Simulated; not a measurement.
# (MgSe)1(CuBr)2 [001] superlattice, started as zinc blende: from the cell to its phonons

How does (MgSe)1(CuBr)2 [001] superlattice, started as zinc blende vibrate, and is this structure a minimum?

Calculated with an electronic-structure code; DFT LDA, scalar-relativistic, plane waves, PAW.

Most raw output is cut from this account.

The structure was built from a prototype and need not be the compound's stable phase.

## (1) The structure

The structure is orthorhombic, space group Imm2 (No. 44). Conventional cell: a = 4.071 Å, b = 4.071 Å, c = 17.270 Å, α = 90.00°, β = 90.00°, γ = 90.00°. Br has 4 Cu at 2.49 Å nearest. Br has 2 Cu at 2.49 Å and 2 Mg at 2.49 Å nearest. Nearest to Cu lie 2 Se at 2.49 Å and 2 Br at 2.49 Å. Nearest to Cu lie 4 Br at 2.49 Å. Nearest to Mg lie 2 Se at 2.49 Å and 2 Br at 2.49 Å. Nearest to Se lie 2 Cu at 2.49 Å and 2 Mg at 2.49 Å. Farther neighbours and most contacts between anions are not listed.

## (2) Coarse relaxation

The start is far from rest, so a relaxation with loose tolerances brings it close first.

The input, input.yaml:

```yaml
crystal:
  lattice:
    - [2.87833, 2.87833, 0.0]
    - [-2.87833, 2.87833, 0.0]
    - [2.87833, 0.0, 8.635]
  atoms:
    - { symbol: Br, position: [0.75, 0.75, 0.5] }
    - { symbol: Br, position: [0.083333, 0.416667, 0.833333] }
    - { symbol: Cu, position: [0.333333, 0.666667, 0.333333] }
    - { symbol: Cu, position: [0.666667, 0.333333, 0.666667] }
    - { symbol: Mg, position: [0.0, 0.0, 0.0] }
    - { symbol: Se, position: [0.416667, 0.083333, 0.166667] }
kpoints:
  mp_grid: { grid: [6, 6, 6] }
hamiltonian:
  xc: lda
scf:
  occupations: { method: gaussian, width: 0.1 }
output:
  forces: true
  stress: true
  eigenvalues: true
relax:
  adjacent_minimum: "off"
  f_tol: 0.05
  max_steps: 80
  cell: { stress_tol: 0.5 }
```

Run with:

```
$ dft run input.yaml --threads 8 --pin off --max-ram 14336MiB --backend cpu --events-out ev --progress --plain --runs-dir out
```

Wall time 8.5 s (8 threads of AMD EPYC 9R45, shared host); peak memory 0.79 GiB.

Step by step:

```
step  energy less that of the first step (eV)  largest force component (eV/Å)  pressure (GPa)  volume (Å³)
   1                                   0.0000                          1.2109           -3.20       143.08
   2                                  -0.3807                          0.4561           -1.03       136.29
   3                                  -0.4350                          0.1081            0.69       132.93
   4                                  -0.4439                          0.0547            0.28       134.10
   5                                  -0.4471                          0.0297           -0.02       134.80
  6*                                  -0.4451                          0.0294           -0.02       134.80
```

Relaxation steps marked * repeat the geometry before them on a plane-wave basis chosen anew for their cell, so energy and pressure can jump there.

The run keeps the 4 symmetry operations that it works with, so distortions that break them were not tested.

```
conventional cell, symmetrised  before   after  change
                         a (Å)   4.071   4.061  -0.2 %
                         b (Å)   4.071   4.067  -0.1 %
                         c (Å)  17.270  16.324  -5.5 %
              volume (Å³/atom)   23.85   22.47  -5.8 %
```

The atoms that moved most (Å, as changes of fractional coordinates times the final cell):

```
atom     dx     dy      dz  length
 Se6  0.000  0.000   0.182   0.182
 Mg5  0.000  0.000   0.175   0.175
 Cu4  0.000  0.000  -0.159   0.159
 Br2  0.000  0.000  -0.114   0.114
 Cu3  0.000  0.000  -0.112   0.112
 Br1  0.000  0.000   0.028   0.028
```

This step gave:

| Item | Value |
| --- | --- |
| pressure | -0.01917 GPa |
| volume per atom | 22.47 Å³ |
| gap on the k-mesh | 0.5103 eV |
| direct gap on mesh | 0.5103 eV |

In this step the volume went from 23.85 to 22.47 Å³/atom.

## (3) Relaxation

The cell and atoms are relaxed, since residual forces and stress would shift the frequencies.

The input, input.yaml:

```yaml
crystal:
  lattice:
    - [2.871448021, 2.871448021, 0.0]
    - [-2.8758979495, 2.8758979495, 0.0]
    - [2.8736729853, -0.0022249642, 8.1617550993]
  atoms:
    - { symbol: Br, position: [0.7483097182, 0.7516902818, 0.5033805637] }
    - { symbol: Br, position: [0.0903313288, 0.4096686712, 0.8193373425] }
    - { symbol: Cu, position: [0.3401721652, 0.6598278348, 0.3196556695] }
    - { symbol: Cu, position: [0.6764356417, 0.3235643583, 0.6471287167] }
    - { symbol: Mg, position: [-0.0107483937, 0.0107483937, 0.0214967873] }
    - { symbol: Se, position: [0.4054995398, 0.0945004602, 0.1890009204] }
kpoints:
  mp_grid: { grid: [8, 8, 8] }
hamiltonian:
  xc: lda
scf:
  occupations: { method: gaussian, width: 0.02 }
output:
  forces: true
  stress: true
  eigenvalues: true
  write_density: true
  write_potential: true
  elf: true
  volumetric_format: npy
relax:
  adjacent_minimum: "off"
  f_tol: 0.005
  max_steps: 80
  cell: { stress_tol: 0.05 }
```

It took 12 s on 8 threads; peak memory 0.96 GiB.

Relaxation path:

```
step  energy less that of the first step (eV)  largest force component (eV/Å)  pressure (GPa)  volume (Å³)
   1                                   0.0000                          0.0300           -0.02       134.80
   2                                  -0.0005                          0.0220           -0.01       134.72
   3                                  -0.0009                          0.0056            0.00       134.62
   4                                  -0.0009                          0.0031            0.00       134.62
  5*                                  -0.0009                          0.0031            0.00       134.62
```

Relaxation steps marked * repeat the geometry before them on a plane-wave basis chosen anew for their cell, so energy and pressure can jump there.

Forces are held to the 4 operations that the run works with; a distortion that breaks them can't arise in this run.

```
conventional cell, symmetrised  before   after  change
                         a (Å)   4.061   4.077  +0.4 %
                         b (Å)   4.067   4.078  +0.3 %
                         c (Å)  16.324  16.193  -0.8 %
              volume (Å³/atom)   22.47   22.44  -0.1 %
```

The atoms that moved most (Å, as changes of fractional coordinates times the final cell):

```
atom     dx     dy      dz  length
 Cu4  0.000  0.000   0.011   0.011
 Br2  0.000  0.000  -0.007   0.007
 Br1  0.000  0.000   0.006   0.006
```

Final coordinates:

```cif
data_structure
_symmetry_space_group_name_H-M 'P 1'
_symmetry_Int_Tables_number 1
_cell_length_a 4.0771
_cell_length_b 4.0782
_cell_length_c 8.5947
_cell_angle_alpha 103.724
_cell_angle_beta 76.279
_cell_angle_gamma 90.000
_cell_volume 134.62
loop_
_atom_site_label
_atom_site_type_symbol
_atom_site_fract_x
_atom_site_fract_y
_atom_site_fract_z
_atom_site_occupancy
Br1 Br 0.74793 0.75207 0.50415 1
Br2 Br 0.09075 0.40925 0.81849 1
Cu3 Cu 0.34040 0.65960 0.31921 1
Cu4 Cu 0.67575 0.32425 0.64851 1
Mg5 Mg 0.98946 0.01054 0.02107 1
Se6 Se 0.40571 0.09429 0.18857 1
```

Numbers from this step:

| Item | Value |
| --- | --- |
| pressure | -0.002914 GPa |
| gap on the k-mesh | 0.5366 eV |
| volume per atom | 22.44 Å³ |
| direct gap on mesh | 0.5366 eV |

Valence density in the ac plane of the cell as run, not the conventional one, at fractional y = 0.011, with atoms of Mg within 0.2 Å of it. It is the smooth field of the valence electrons, not physical close to the nuclei.

Ten steps, logarithmic in the rise over the least value, from '_' (0 e/Å³) to '@' (24 e/Å³), each cell a mean:
```
##**::__________________::++
::..______________________..
____________________________
____________________________
____________________________
____________________________
____________________________
________________......______
______________............__
______________..::::::::....
______________..::::::::....
______________....::::::....
________________............
______________________..____
____________________________
______........______________
____....::::::....__________
__....::--==--::....________
__..::--++####++::..________
__..::--**%%%%**--::..______
....::::==**##++--::....____
==::..::::------::::....--++
%%**::......::::......::**%%
@@%%--..__........____..**@@
```
Columns run along a (4.1 Å), rows up along c (8.6 Å). Atoms in or near the plane, at fractional coordinates: Mg at (0.99, 0.02).

Electrostatic potential energy in the ac plane of the cell as run, not the conventional one, at fractional y = 0.011, with atoms of Mg within 0.2 Å of it. With pseudopotentials it is smooth inside the atoms' cores, unlike the true potential.

Ten even steps from '0' (-31 eV) to '9' (11 eV), each cell a mean:
```
00478999998741
55678999999876
88889999999988
99999999999999
99999999999999
99999999999999
99999999999999
99999999999999
99999999888999
99999999888899
99999999877789
99999999887789
99999999998889
99999999999999
99999999999999
99999999999999
99987788999999
99864446899999
99744554589999
99744665478988
78864454468877
25786544677631
00578888887500
00378999998500
```
Columns run along a (4.1 Å; values clipped at the 3rd and 97th percentile), rows up along c (8.6 Å). Atoms in or near the plane, at fractional coordinates: Mg at (0.99, 0.02).

ELF in the ac plane of the cell as run, not the conventional one, at fractional y = 0.011, with atoms of Mg within 0.2 Å of it. It is the smooth field of the valence electrons, not physical close to the nuclei.

Ten even steps from '_' (0.02) to '@' (0.85), each cell a mean:
```
====::__..==++++++==..__::==
....______..........________
......______________________
::--::::..______________..::
------::..______________..::
::----::..________________..
....::..______..........____
____________..::::::::::..__
____________::--========--..
..________..--==********++--
--..______..--++##%%%%%%##++
--..________::==##%%%%%%##**
::..________..::++**####**++
..__........__..::--++++==--
____..::::::....____......__
__..--==++++==--..__________
..--**##%%%%%%##++::________
--**%%%%@@@@@@%%##**--..____
==##%%@@%%**##%%@@%%**--__..
==%%@@@@##====##@@@@%%++....
..==@@@@@@##**%%@@@@%%--____
::..==%%@@@@@@@@@@@@**..::--
--==..==@@@@@@@@@@@@--..====
::==::__++%%%%%%%%##::..==--
```
Columns run along a (4.1 Å), rows up along c (8.6 Å). Atoms in or near the plane, at fractional coordinates: Mg at (0.99, 0.02).

In this step the volume went from 22.47 to 22.44 Å³/atom.

## (4) Tight relaxation

Phonons need a cell at rest on their own settings, so the relaxation is repeated with tight tolerances on forces and stress, using the mesh and the filling of the phonon run that follows.

The input, input.yaml:

```yaml
crystal:
  lattice:
    - [2.8829663371, 2.8829663371, 0.0]
    - [-2.8836987698, 2.8836987698, 0.0]
    - [2.8833325535, -0.0003662163, 8.096614267]
  atoms:
    - { symbol: Br, position: [0.7479270551, 0.7520729449, 0.5041458897] }
    - { symbol: Br, position: [0.0907536127, 0.4092463873, 0.8184927747] }
    - { symbol: Cu, position: [0.3403963096, 0.6596036904, 0.3192073808] }
    - { symbol: Cu, position: [0.6757457708, 0.3242542292, 0.6485084583] }
    - { symbol: Mg, position: [-0.0105366034, 0.0105366034, 0.0210732068] }
    - { symbol: Se, position: [0.4057138551, 0.0942861449, 0.1885722898] }
kpoints:
  mp_grid: { grid: [8, 8, 8] }
hamiltonian:
  xc: lda
scf:
  occupations: { method: fixed }
output:
  forces: true
  stress: true
  eigenvalues: true
relax:
  adjacent_minimum: "off"
  f_tol: 0.001
  max_steps: 60
  cell: { stress_tol: 0.01 }
```

It took 9.7 s on 8 threads; peak memory 0.92 GiB.

Little changed from the start: no atom moved by 0.005 Å and no cell edge by 0.1 %.

This step gave:

- pressure: -6.72e-4 GPa
- gap on the k-mesh: 0.5373 eV
- direct gap on mesh: 0.5373 eV

The largest force component left is 0.39 meV/Å and the pressure is -0.001 GPa, within the tolerances set. The cell now holds 22.44 Å³/atom.

## (5) Modes at Γ

The zone centre is the only wavevector solved here; it holds the modes that light can see, as far as symmetry allows. The response to a homogeneous field gives the Born charges and the dielectric tensor, and its change with displacement the Raman tensors.

The input, input.yaml:

```yaml
crystal:
  lattice:
    - [2.8829175433, 2.8829175433, 0.0]
    - [-2.8836028979, 2.8836028979, 0.0]
    - [2.8832602206, -0.0003426773, 8.0971477824]
  atoms:
    - { symbol: Br, position: [0.7479174905, 0.7520825095, 0.5041650191] }
    - { symbol: Br, position: [0.0907508209, 0.4092491791, 0.8184983582] }
    - { symbol: Cu, position: [0.3404437331, 0.6595562669, 0.3191125339] }
    - { symbol: Cu, position: [0.6757237942, 0.3242762058, 0.6485524116] }
    - { symbol: Mg, position: [-0.0105425115, 0.0105425115, 0.0210850229] }
    - { symbol: Se, position: [0.4057066728, 0.0942933272, 0.1885866544] }
kpoints:
  mp_grid: { grid: [8, 8, 8] }
hamiltonian:
  xc: lda
scf:
  occupations: { method: fixed }
output:
  eigenvalues: true
phonons:
  method: dfpt
  dielectric: true
  rigid_motions: translations
  raman: true
```

It took 21 min on 8 threads; peak memory 7.9 GiB; 2.3 h of CPU time.

This step gave:

```yaml
sum_rule_residual_before_enforcement: 1.92e-4 eV/Å²
miss_of_the_charge_sum_rule: 0.005224 e
estimated_error_of_the_dielectric_tensor: 0.02179
estimated_error_of_the_born_charges: 0.02145 e
point_group: mm2
highest_optical_mode_at_the_zone_centre_no_lo_to_term: 347.4 cm⁻¹
lowest_optical_zone_centre_mode: 32.91 cm⁻¹
mean_high_frequency_dielectric_constant: 6.304
largest_born_charge_third_of_the_trace: 1.932 e
mean_static_dielectric_constant: 9.270
top_of_the_zone_centre_spectrum_with_the_field: 355.8 cm⁻¹
```

Without the LO-TO term. Patterns of degenerate modes are one choice out of their space. The modes at Γ (shares of kinetic energy by element, %):

```
mode  frequency (cm⁻¹)  symmetry  Br %  Cu %  Mg %  Se %
   1               0.0  acoustic    41    33     6    20
   2               0.0  acoustic    41    33     6    20
   3               0.0  acoustic    41    33     6    20
   4              32.9        B1    21    76     1     2
   5              33.7        B2    33    24    17    25
   6              45.1        B1     8    31    15    46
   7              53.1        B2    43    43     8     7
   8             101.4        A1    11    73     1    15
   9             105.1        B1    63    28     2     7
  10             122.2        A1    48    46     3     3
  11             139.8        B1    68    32     0     0
  12             154.6        A1    78    20     1     1
  13             168.4        A1    19    28     4    49
  14             188.1        B2    30     2    68     0
  15             215.0        B2    53    46     1     0
  16             264.4        B2     1    52     0    48
  17             303.9        A1     3     0    85    12
  18             347.4        B1     0     0    75    25
```

Displacements in mode 4 (32.9 cm⁻¹), the largest set to 1:
```
Br1  0.41  0.41  0.00
Br2 -0.40 -0.40  0.00
Cu3  1.00  1.00  0.00
Cu4 -0.71 -0.71  0.00
Mg5 -0.20 -0.20  0.00
Se6 -0.18 -0.18  0.00
```

Displacements in mode 15 (215.0 cm⁻¹), the largest set to 1:
```
Br1 -0.94  0.94  0.00
Br2  0.19 -0.19  0.00
Cu3  0.09 -0.09  0.00
Cu4  1.00 -1.00  0.00
Mg5 -0.25  0.25  0.00
Se6 -0.05  0.05  0.00
```

Optical modes at the zone centre, without and with the macroscopic field of the longitudinal modes; each column is sorted by frequency, so a row need not hold one and the same mode. Modes with and without the field, by row:

```
rank among optical modes  no field (cm⁻¹)  q along (1, 0, 0) (cm⁻¹)  q along (0, 0, 1) (cm⁻¹)
                       1             32.9                      32.9                      32.9
                       2             33.7                      35.4                      33.7
                       3             45.1                      45.8                      45.1
                       4             53.1                      53.2                      53.1
                       5            101.4                     101.4                     101.5
                       6            105.1                     109.8                     105.1
                       7            122.2                     122.2                     126.8
                       8            139.8                     140.8                     139.8
                       9            154.6                     154.6                     160.8
                      10            168.4                     168.4                     168.6
                      11            188.1                     199.7                     188.1
                      12              215                       217                       215
                      13            264.4                     265.7                     264.4
                      14            303.9                     303.9                     324.8
                      15            347.4                     355.8                     347.4
```

Born charge (rows field, columns displacement) (e), principal values of the symmetric part by kind of site:

```
atom  atoms with these values    low  middle   high   mean
 Br1                        1  -1.17   -1.10  -1.09  -1.12
 Br2                        1  -1.37   -1.35  -1.08  -1.27
 Cu3                        1   0.83    0.87   0.93   0.88
 Cu4                        1   1.03    1.05   1.08   1.05
 Mg5                        1   1.79    1.92   2.08   1.93
 Se6                        1  -1.73   -1.47  -1.23  -1.47
```

In full for Cu4:

```
 1.06 -0.02  0.00
-0.02  1.06  0.00
 0.00  0.00  1.03
```

High-frequency dielectric tensor:

```
 6.41 -0.47  0.00
-0.47  6.41  0.00
 0.00  0.00  6.08
```

Static dielectric tensor (ions relaxed, fixed cell):

```
 9.84 -1.06  0.00
-1.06  9.84  0.00
 0.00  0.00  8.14
```

Transverse modes. Infrared lines, with heights relative to the strongest:

```
position (cm⁻¹)  relative intensity
             33                 0.0
             34                 2.9
             45                 1.2
             53                 0.2
            101                 0.5
            105                  22
            122                  13
            140                 5.8
            155                  16
            168                 0.4
            188                  83
            215                 8.8
            264                  11
            304                 100
            347                  91
```

Activity x (w_L - w)^4 (n + 1)/w, 532 nm, 300 K; the tensors are static ones, while 532 nm light lies above the computed direct gap, where resonance would change the heights; modes without the macroscopic field alone. Lines of the Raman spectrum (strongest = 100):

```
position (cm⁻¹)  relative intensity
             33                  18
             34                 5.6
             45                  28
             53                  14
            101                  38
            105                  70
            122                 100
            140                 1.1
            155                  37
            168                 3.4
            188                 0.1
            215                 0.6
            264                 0.2
            304                  54
            347                 0.2
```

(Continued in part 2 of 2.)

[Logs are printed without paths, hosts, clocks, repeated set-up lines and the standing remarks that a program may print on its own settings, such as how far it seeks lower states.]

[Hosts, paths, dates, database ids (printed as entryN), source tags and the programs' standing remarks are cut or masked in the printed files.]
